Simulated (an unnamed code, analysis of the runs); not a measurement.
# Scatterers in a linear Co chain, part 2 of 3

Wanted: T(E), conductance and thermopower of the chain with each of a few defects.

unnamed code; DFT PBEsol, plane waves, PAW; relaxation of a chain's period (the session's first sound run).

So far, conductance of the junction (G₀): step 4 (the open system, 14 atoms, defect abrupt collinear domain …) 0.993. Also conductance of the lead as this run defines it (G₀): step 3 (bands of the perfect wire) 3.50.

In doubt: warnings of the run leave room for a lower electronic state (steps 6, 7), so energies may not be the lowest and differences between runs may mislead.

**6. Relaxation of the scattering region, 14 atoms, defect one Co replaced by O**

This step: DFT PBEsol, plane waves, PAW; relaxation of a junction in a chain, ends held (unnamed code).

System of this step: linear Co chain, one Co replaced by O. The cell holds 14 atoms: 13 Co and 1 O. Its edges and angles: a = 7.500 Å, b = 7.500 Å, c = 28.644 Å, α = 90.0°, β = 90.0°, γ = 90.0°. Regions: held atoms, 7 atoms (7 Co); free atoms, 7 atoms (6 Co and 1 O). Vacuum lies along a and b. The structure's axis is c.

7 atoms at the defect are free to relax, while 7 stay where the perfect chain has them, so that the ends still repeat as a lead.

input.yaml

```yaml
crystal:
  lattice:
    - [7.5, 0.0, 0.0]
    - [0.0, 7.5, 0.0]
    - [0.0, 0.0, 28.6440627608]
  atoms:
    - { symbol: Co, position: [0.5, 0.5, 0.0], spin: 2.02 }
    - { symbol: Co, position: [0.5, 0.5, 0.074121725], spin: 2.02 }
    - { symbol: Co, position: [0.5, 0.5, 0.14824345], spin: 2.02 }
    - { symbol: Co, position: [0.5, 0.5, 0.222365175], spin: 2.02 }
    - { symbol: Co, position: [0.5, 0.5, 0.2964869], spin: 2.02 }
    - { symbol: Co, position: [0.5, 0.5, 0.370608625], spin: 2.02 }
    - { symbol: Co, position: [0.5, 0.5, 0.444730349], spin: 2.02 }
    - { symbol: O, position: [0.5, 0.5, 0.5] }
    - { symbol: Co, position: [0.5, 0.5, 0.555269651], spin: 2.02 }
    - { symbol: Co, position: [0.5, 0.5, 0.629391375], spin: 2.02 }
    - { symbol: Co, position: [0.5, 0.5, 0.7035131], spin: 2.02 }
    - { symbol: Co, position: [0.5, 0.5, 0.777634825], spin: 2.02 }
    - { symbol: Co, position: [0.5, 0.5, 0.85175655], spin: 2.02 }
    - { symbol: Co, position: [0.5, 0.5, 0.925878275], spin: 2.02 }
magnetization:
  spin_polarized: true
kpoints:
  mp_grid: { grid: [1, 1, 3] }
scf:
  occupations: { method: fermi_dirac, width: 0.05 }
hamiltonian:
  xc: pbesol
relax:
  constraints: [{ sites: [0, 1, 2, 3, 11, 12, 13] }]
  f_tol: 0.03
  max_steps: 40
```

The run is started by

```
dft run input.yaml --threads 4 --pin off --max-ram 8192MiB --backend cpu --events-out ev --progress --plain --runs-dir out
```

Elapsed: 84 s, on 4 threads of Intel Xeon 6975P-C (Granite Rapids), shared host; peak memory 3.8 GiB; 4.9 min of CPU time.

The steps of the relaxation:

```
step  energy less that of the first step (eV)  largest force component (eV/Å)
   1                                   0.0000                          4.7293
   2                                  -0.3557                          2.7064
   3                                  -0.5541                          0.5399
   4                                  -0.5730                          0.1812
   5                                  -0.5772                          0.0287
   6                                  -0.5772                          0.0286
```

The run keeps the 16 symmetry operations that it works with, so distortions that break them were not tested.

The atoms that moved most (Å):

```
atom     dx     dy      dz  length
 Co7  0.000  0.000  -0.129   0.129
 Co9  0.000  0.000   0.129   0.129
Co11  0.000  0.000   0.068   0.068
 Co5  0.000  0.000  -0.068   0.068
Co10  0.000  0.000   0.036   0.036
 Co6  0.000  0.000  -0.036   0.036
```

Numbers from this step:

| Property | Result |
| --- | --- |
| energy at zero smearing | -66723.1704 eV |
| total moment | 29.10 μB |
| absolute moment | 29.57 μB |

Site moment by atom:

```csv
atom,site moment (μB)
Co1,2.02
Co2,2.01
Co3,2.00
Co4,2.00
Co5,1.96
Co6,2.01
Co7,1.94
O8,0.25
Co9,1.94
Co10,2.01
Co11,1.96
Co12,2.00
Co13,2.00
Co14,2.01
```

The largest force component on a free atom ends at 0.029 eV/Å, under the limit of 0.03. O ends nearest to Co at 1.71 Å and Co at 1.71 Å; its sphere holds +0.25 μB.

**7. Transmission, 14 atoms, defect one Co replaced by O**

This step: DFT PBEsol, plane waves, PAW; transmission of a junction in a chain (unnamed code).

The transmission is computed for this geometry in the same way.

input.yaml

```yaml
crystal:
  lattice:
    - [7.5, 0.0, 0.0]
    - [0.0, 7.5, 0.0]
    - [0.0, 0.0, 28.6440627608]
  atoms:
    - { symbol: Co, position: [0.5, 0.5, 0.0], spin: 2.02 }
    - { symbol: Co, position: [0.5, 0.5, 0.074121725], spin: 2.02 }
    - { symbol: Co, position: [0.5, 0.5, 0.14824345], spin: 2.02 }
    - { symbol: Co, position: [0.5, 0.5, 0.222365175], spin: 2.02 }
    - { symbol: Co, position: [0.5, 0.5, 0.2941230533], spin: 1.96 }
    - { symbol: Co, position: [0.5, 0.5, 0.3693692556], spin: 2.01 }
    - { symbol: Co, position: [0.5, 0.5, 0.4402122018], spin: 1.94 }
    - { symbol: O, position: [0.5, 0.5, 0.5], spin: 0.25 }
    - { symbol: Co, position: [0.5, 0.5, 0.5597877982], spin: 1.94 }
    - { symbol: Co, position: [0.5, 0.5, 0.6306307444], spin: 2.01 }
    - { symbol: Co, position: [0.5, 0.5, 0.7058769467], spin: 1.96 }
    - { symbol: Co, position: [0.5, 0.5, 0.777634825], spin: 2.02 }
    - { symbol: Co, position: [0.5, 0.5, 0.85175655], spin: 2.02 }
    - { symbol: Co, position: [0.5, 0.5, 0.925878275], spin: 2.02 }
magnetization:
  spin_polarized: true
kpoints:
  mp_grid: { grid: [1, 1, 5] }
scf:
  occupations: { method: fermi_dirac, width: 0.05 }
hamiltonian:
  xc: pbesol
output:
  transmission:
    e_range: [-2, 2]
    de: 0.035
    kmesh: [1, 1]
    reduced_basis: true
    leads: [[13, 0]]
  dos: { projected: true, e_range: [-4, 3] }
  write_potential: true
  write_density: true
  volumetric_format: npy
```

Elapsed: 3.4 min, on 4 threads; peak memory 5.2 GiB.

Numbers from this step:

| Item | Value |
| --- | --- |
| energy at zero smearing | -66723.1695 eV |
| total moment | 29.14 μB |
| absolute moment | 29.60 μB |
| transmission at the energy nearest the Fermi level, spin up | 0.3356 |
| transmission at the energy nearest the Fermi level, spin down | 1.547 |
| step of the lead's Hamiltonian | 28.6 meV |
| conductance of the junction | 0.9489 G₀ |

Table of transmission by energy, zero at the Fermi level:

```csv
energy (eV),spin up,spin down
-2.000,2.67,0.337
-1.790,2.49,0.921
-1.615,2.62,1.87
-1.405,2.86,2.33
-1.370,2.87,2.33
-1.265,2.81,2.88
-1.195,2.73,2.50
-0.985,2.59,1.87
-0.810,2.90,1.64
-0.600,0.713,1.22
-0.390,0.480,1.12
-0.215,0.392,1.22
-0.005,0.336,1.55
0.205,0.302,2.07
0.415,0.277,2.57
0.590,0.261,2.70
0.800,0.243,2.67
1.010,0.228,2.74
1.185,0.216,2.77
1.290,0.209,2.97
1.395,0.203,0.559
1.605,0.192,0.338
1.815,0.182,0.271
```

The open channels of the lead by energy, zero at the Fermi level:

```csv
energy (eV),spin up,spin down
-2.000,5,1
-1.895,5,3
-1.790,5,3
-1.685,5,3
-1.615,5,3
-1.510,5,3
-1.405,4,3
-1.300,4,3
-1.195,4,4
-1.090,4,4
-0.985,4,4
-0.915,4,4
-0.810,3,4
-0.705,1,5
-0.600,1,5
-0.495,1,5
-0.390,1,5
-0.285,1,5
-0.215,1,5
-0.110,1,6
-0.005,1,6
0.100,1,5
0.205,1,5
0.310,1,5
0.415,1,5
0.485,1,5
0.590,1,5
0.695,1,5
0.800,1,4
0.905,1,4
1.010,1,4
1.115,1,4
1.185,1,4
1.290,1,3
1.395,1,1
1.500,1,1
1.605,1,1
1.710,1,1
1.815,1,1
1.885,1,1
```

Projected DOS an atom over height of the atomic layer and energy from the Fermi level. Layers: Co Co Co Co Co Co Co O Co Co Co Co Co Co (hydrogen named only where alone); broadened by a Gaussian of 0.15 eV, since few k-points sample the long cell.

Ten even steps from '_' (0.21 states/eV) to '@' (4.30 states/eV), each cell a mean:
```
..............__............
::....::::....__....::::....
::::..........__..........::
--====------::__::------====
++************__************
--::::----::++__++::----::::
..::::..::__..__..__::..::::
++****++**++++..++++**++****
%%++##**####@@::@@####**##++
++++++======++..++======++++
==++==++==++--__--++==++==++
==++==++==++--__--++==++==++
%%@@%%####**--__--**####%%@@
%%%%%%%%@@@@##__##@@@@%%%%%%
==--======++++__++++======--
==--==----::..__..::----==--
**####****++::__::++****####
--========****__****========
::::......::--..--::......::
--::..::::::::**::::::::..::
::::::==----::++::----==::::
....::::....______....::::..
```
Columns: height of the atomic layer (Å) from 0 to 26.5 (not evenly spaced); rows upwards: energy from the Fermi level (eV) from -3.98 to 1.47.

The conductance is 0.949 G₀, with 1 spin-up and 6 spin-down channels open in the lead. The lead's Hamiltonian steps by 28.6 meV, which the program calls too much for a lead.

**8. Landauer integrals, 14 atoms (run 2)**

This step: Landauer integrals over the computed T(E), interpolated linearly between its energies (analysis of the runs above).

Numbers from this step:

| Property | Result |
| --- | --- |
| conductance at 300 K, interpolated from T(E) | 0.9492 G₀ |
| thermopower at 300 K | -7.257 μV/K |
| Lorenz number over L0 | 1.007 |
| spin polarisation of the transmission | -64.64 % |

T(E) held rigid; rough near sharp steps of T(E). Conductance at 300 K against shift of the leads' level:

shift of the leads' level (eV), conductance at 300 K (G₀) and a bar:
```
    -1.65       2.11 #######################
    -1.55       2.42 ###########################
    -1.40       2.59 #############################
    -1.30       2.65 ##############################
    -1.20       2.62 ##############################
    -1.10       2.39 ###########################
    -0.95       2.23 #########################
    -0.85       2.15 ########################
    -0.75       1.40 ##############
    -0.65       1.06 ##########
    -0.50       0.86 ########
    -0.40       0.81 #######
    -0.30       0.79 #######
    -0.15       0.84 #######
    -0.05       0.91 ########
     0.05       1.00 #########
     0.15       1.12 ###########
     0.30       1.31 #############
     0.40       1.41 ##############
     0.50       1.46 ###############
     0.65       1.48 ###############
     0.75       1.46 ###############
     0.85       1.46 ###############
     0.95       1.47 ###############
     1.10       1.49 ################
     1.20       1.45 ###############
     1.30       1.34 ##############
     1.40       0.61 ####
     1.55       0.29 
     1.65       0.26
```

T(E) held rigid; rough near sharp steps of T(E). Thermopower at 300 K against shift of the leads' level:

```
shift of the leads' level (eV)  thermopower at 300 K (μV/K)
                         -1.65                        -12.1
                         -1.55                        -7.10
                         -1.40                        -1.07
                         -1.30                        -2.91
                         -1.20                         5.56
                         -1.10                         5.96
                         -0.95                         1.03
                         -0.85                         12.5
                         -0.75                         33.0
                         -0.65                         14.4
                         -0.50                         6.95
                         -0.40                         2.97
                         -0.30                       -0.548
                         -0.15                        -4.52
                         -0.05                        -6.51
                          0.05                        -7.80
                          0.15                        -8.16
                          0.30                        -6.58
                          0.40                        -4.03
                          0.50                        -1.71
                          0.65                        0.351
                          0.75                        0.525
                          0.85                       -0.108
                          0.95                       -0.845
                          1.10                       0.0594
                          1.20                         6.01
                          1.30                         16.8
                          1.40                         80.5
                          1.55                         12.2
                          1.65                         6.66
```

The two levels move by half the bias each and T(E) is held rigid. The current from the zero-bias T(E) by bias:

| bias (V) | current from the zero-bias T(E) (μA) |
| --- | --- |
| 0.000 | 0 |
| 0.100 | 7.36 |
| 0.200 | 14.8 |
| 0.300 | 22.3 |
| 0.400 | 29.9 |
| 0.500 | 37.8 |
| 0.600 | 45.8 |
| 0.700 | 54.0 |
| 0.800 | 62.5 |
| 0.900 | 71.2 |
| 1.000 | 80.1 |
| 1.100 | 89.2 |
| 1.200 | 98.6 |
| 1.300 | 108 |
| 1.400 | 118 |
| 1.500 | 129 |
| 1.600 | 141 |
| 1.700 | 154 |
| 1.800 | 168 |
| 1.900 | 183 |
| 2.000 | 197 |

The thermopower is -7.26 μV/K. The Lorenz ratio is 1.01, where the Wiedemann-Franz law gives 1. Moving the level by up to 0.1 eV either way gives -8.1 to -5.6 μV/K.

**9. Relaxing the junction, 16 atoms, defect CN placed at the side, top site**

This step: DFT PBEsol, plane waves, PAW; relaxation of a junction in a chain, ends held (unnamed code).

System of this step: linear Co chain, CN placed at the side, top site. The cell holds 16 atoms: 14 Co, 1 C and 1 N. Cell: a = 7.500 Å, b = 7.500 Å, c = 29.724 Å, α = 90.0°, β = 90.0°, γ = 90.0°. Regions: held atoms, 7 atoms (7 Co); free atoms, 9 atoms (7 Co, 1 C and 1 N). Vacuum lies along a and b. The structure's axis is c.

9 atoms at the defect are free to relax, while 7 stay where the perfect chain has them, so that the ends still repeat as a lead.

input.yaml

```yaml
crystal:
  lattice:
    - [7.5, 0.0, 0.0]
    - [0.0, 7.5, 0.0]
    - [0.0, 0.0, 29.7240627608]
  atoms:
    - { symbol: Co, position: [0.5, 0.5, 0.0], spin: 2.02 }
    - { symbol: Co, position: [0.5, 0.5, 0.071428571], spin: 2.02 }
    - { symbol: Co, position: [0.5, 0.5, 0.142857143], spin: 2.02 }
    - { symbol: Co, position: [0.5, 0.5, 0.214285714], spin: 2.02 }
    - { symbol: Co, position: [0.5, 0.5, 0.285714286], spin: 2.02 }
    - { symbol: Co, position: [0.5, 0.5, 0.357142857], spin: 2.02 }
    - { symbol: Co, position: [0.5, 0.5, 0.428571429], spin: 2.02 }
    - { symbol: Co, position: [0.5, 0.5, 0.5], spin: 2.02 }
    - { symbol: Co, position: [0.5, 0.5, 0.571428571], spin: 2.02 }
    - { symbol: Co, position: [0.5, 0.5, 0.642857143], spin: 2.02 }
    - { symbol: Co, position: [0.5, 0.5, 0.714285714], spin: 2.02 }
    - { symbol: Co, position: [0.5, 0.5, 0.785714286], spin: 2.02 }
    - { symbol: Co, position: [0.5, 0.5, 0.857142857], spin: 2.02 }
    - { symbol: Co, position: [0.5, 0.5, 0.928571429], spin: 2.02 }
    - { symbol: C, position: [0.5, 0.761253333, 0.5] }
    - { symbol: "N", position: [0.5, 0.917253333, 0.5], spin: 0.3 }
magnetization:
  spin_polarized: true
kpoints:
  mp_grid: { grid: [1, 1, 3] }
scf:
  occupations: { method: fermi_dirac, width: 0.05 }
hamiltonian:
  xc: pbesol
relax:
  constraints: [{ sites: [0, 1, 2, 3, 11, 12, 13] }]
  f_tol: 0.03
  max_steps: 40
```

Run time: 5.3 min. Hardware: 4 threads; peak memory 4.9 GiB; 16 min of CPU time.

Relaxation path:

```csv
step,energy less that of the first step (eV),largest force component (eV/Å)
1,0.0000,2.6825
2,-0.2394,1.9126
3,-0.5666,1.3731
4,-0.9472,1.3823
5,-1.3163,0.7115
6,-1.5673,0.3360
7,-1.6503,0.2226
8,-1.7157,0.3493
9,-1.7335,0.1630
10,-1.7311,0.4956
11,-1.7515,0.0255
```

Relaxation step 10 was tried and not accepted.

The run keeps the 4 symmetry operations that it works with, so distortions that break them were not tested.

The atoms that moved most (Å):

| atom | dx | dy | dz | length |
| --- | --- | --- | --- | --- |
| Co6 | 0.000 | -0.661 | 0.486 | 0.820 |
| Co10 | 0.000 | -0.661 | -0.486 | 0.820 |
| C15 | 0.000 | -0.678 | 0.000 | 0.678 |
| N16 | 0.000 | -0.650 | 0.000 | 0.650 |
| Co5 | 0.000 | 0.116 | 0.569 | 0.581 |
| Co11 | 0.000 | 0.116 | -0.569 | 0.581 |
| Co9 | 0.000 | 0.541 | -0.119 | 0.554 |
| Co7 | 0.000 | 0.541 | 0.119 | 0.554 |

This step gave:

| Item | Value |
| --- | --- |
| energy at zero smearing | -71877.8946 eV |
| total moment | 29.59 μB |
| absolute moment | 31.03 μB |

Site moment by atom:

```
atom  site moment (μB)
 Co1              2.02
 Co2              2.00
 Co3              2.05
 Co4              2.06
 Co5              2.06
 Co6              2.00
 Co7              1.88
 Co8              1.35
 Co9              1.88
Co10              2.00
Co11              2.06
Co12              2.06
Co13              2.05
Co14              2.00
 C15             -0.01
 N16             -0.02
```

The largest force component on a free atom ends at 0.026 eV/Å, under the limit of 0.03. C ends nearest to N at 1.20 Å, Co at 1.78 Å, Co at 2.14 Å and Co at 2.14 Å. 7 atoms of the wire itself, hydrogen apart, moved by over 0.45 Å, up to 0.82 Å.

**10. The open system, 16 atoms, defect CN placed at the side, top site**

This step: DFT PBEsol, plane waves, PAW; transmission of a junction in a chain (unnamed code).

input.yaml

```yaml
crystal:
  lattice:
    - [7.5, 0.0, 0.0]
    - [0.0, 7.5, 0.0]
    - [0.0, 0.0, 29.7240627608]
  atoms:
    - { symbol: Co, position: [0.5, 0.5, 0.0], spin: 2.02 }
    - { symbol: Co, position: [0.5, 0.5, 0.071428571], spin: 2.02 }
    - { symbol: Co, position: [0.5, 0.5, 0.142857143], spin: 2.02 }
    - { symbol: Co, position: [0.5, 0.5, 0.214285714], spin: 2.02 }
    - { symbol: Co, position: [0.5, 0.5154877143, 0.3048601539], spin: 2.06 }
    - { symbol: Co, position: [0.5, 0.4119187793, 0.3734781514], spin: 2.0 }
    - { symbol: Co, position: [0.5, 0.5720982212, 0.4325631108], spin: 1.88 }
    - { symbol: Co, position: [0.5, 0.4339183209, 0.5], spin: 1.35 }
    - { symbol: Co, position: [0.5, 0.5720982212, 0.5674368892], spin: 1.88 }
    - { symbol: Co, position: [0.5, 0.4119187793, 0.6265218486], spin: 2.0 }
    - { symbol: Co, position: [0.5, 0.5154877143, 0.6951398461], spin: 2.06 }
    - { symbol: Co, position: [0.5, 0.5, 0.785714286], spin: 2.02 }
    - { symbol: Co, position: [0.5, 0.5, 0.857142857], spin: 2.02 }
    - { symbol: Co, position: [0.5, 0.5, 0.928571429], spin: 2.02 }
    - { symbol: C, position: [0.5, 0.6708174954, 0.5] }
    - { symbol: "N", position: [0.5, 0.830640909, 0.5] }
magnetization:
  spin_polarized: true
kpoints:
  mp_grid: { grid: [1, 1, 5] }
scf:
  occupations: { method: fermi_dirac, width: 0.05 }
hamiltonian:
  xc: pbesol
output:
  transmission:
    e_range: [-2, 2]
    de: 0.035
    kmesh: [1, 1]
    reduced_basis: true
    leads: [[13, 0]]
  dos: { projected: true, e_range: [-4, 3] }
  write_potential: true
  write_density: true
  volumetric_format: npy
```

Elapsed: 6.1 min, on 4 threads; peak memory 5.6 GiB.

Numbers from this step:

- energy at zero smearing: -71877.9091 eV
- total moment: 29.52 μB
- absolute moment: 31.00 μB
- transmission at the energy nearest the Fermi level, spin up: 0.6164
- transmission at the energy nearest the Fermi level, spin down: 0.7065
- step of the lead's Hamiltonian: 7.9 meV
- conductance of the junction: 0.7271 G₀

The transmission by energy, zero at the Fermi level:

| energy (eV) | spin up | spin down |
| --- | --- | --- |
| -2.000 | 1.22 | 0.00124 |
| -1.965 | 1.56 | 0.00630 |
| -1.790 | 1.13 | 0.125 |
| -1.720 | 1.25 | 0.202 |
| -1.650 | 1.48 | 0.0612 |
| -1.615 | 0.794 | 0.0256 |
| -1.510 | 1.42 | 0.0643 |
| -1.405 | 1.13 | 1.00 |
| -1.195 | 0.163 | 0.363 |
| -0.985 | 0.997 | 0.210 |
| -0.810 | 0.831 | 1.94 |
| -0.600 | 0.722 | 0.961 |
| -0.390 | 0.679 | 0.690 |
| -0.215 | 0.653 | 0.371 |
| -0.005 | 0.616 | 0.706 |
| 0.065 | 0.602 | 1.82 |
| 0.205 | 0.574 | 1.49 |
| 0.415 | 0.531 | 0.980 |
| 0.590 | 0.499 | 1.25 |
| 0.800 | 0.451 | 0.154 |
| 1.010 | 0.329 | 0.961 |
| 1.185 | 0.0628 | 0.950 |
| 1.395 | 0.327 | 0.890 |
| 1.605 | 0.758 | 0.692 |
| 1.815 | 0.921 | 0.141 |
| 1.955 | 1.73 | 0.428 |

Open channels of the lead against energy, zero at the Fermi level:

```csv
energy (eV),spin up,spin down
-2.000,5,1
-1.790,5,3
-1.615,5,3
-1.405,4,3
-1.195,4,4
-0.985,4,4
-0.810,3,4
-0.600,1,5
-0.390,1,5
-0.215,1,5
-0.005,1,6
0.205,1,5
0.415,1,5
0.590,1,5
0.800,1,4
1.010,1,4
1.185,1,4
1.395,1,3
1.605,1,1
1.815,1,1
```

Projected DOS an atom over height of the atomic layer and energy from the Fermi level. Layers: Co Co Co Co Co Co Co CoCN Co Co Co Co Co Co (hydrogen named only where alone); broadened by a Gaussian of 0.15 eV, since few k-points sample the long cell.

Ten even steps from '0' (0.07 states/eV) to '9' (4.44 states/eV), each cell a mean:
```
22100001000012
33210110110123
12222321232222
45565541455655
55667541457665
32234341434322
32133241423312
66567241427656
57566331336657
56443442443446
55553663663555
34555984895554
88989852589898
97888651568887
33345592955433
36253351533526
67566421246657
52456620266542
11323631363231
23421331331243
33211210121123
11001200021001
```
Columns: height of the atomic layer (Å) from 0 to 27.6 (not evenly spaced); rows upwards: energy from the Fermi level (eV) from -3.98 to 1.47.

Site moment by atom:

| atom | site moment (μB) |
| --- | --- |
| Co1 | 2.02 |
| Co2 | 1.99 |
| Co3 | 2.05 |
| Co4 | 2.06 |
| Co5 | 2.06 |
| Co6 | 2.00 |
| Co7 | 1.88 |
| Co8 | 1.35 |
| Co9 | 1.88 |
| Co10 | 2.00 |
| Co11 | 2.06 |
| Co12 | 2.06 |
| Co13 | 2.05 |
| Co14 | 1.99 |
| C15 | -0.01 |
| N16 | -0.02 |

The conductance is 0.727 G₀, with 1 spin-up and 6 spin-down channels open in the lead. The lead's Hamiltonian steps by 7.9 meV, which the program lets pass, though it counts in the error estimate. The largest term of the program's error estimate is 5 %.

(Continued in part 3 of 3.)

[Logs are printed without paths, hosts, clocks, repeated set-up lines and the standing remarks that a program may print on its own settings, such as how far it seeks lower states.]

[Hosts, paths, dates, database ids (printed as entryN), source tags and the programs' standing remarks are cut or masked in the printed files.]
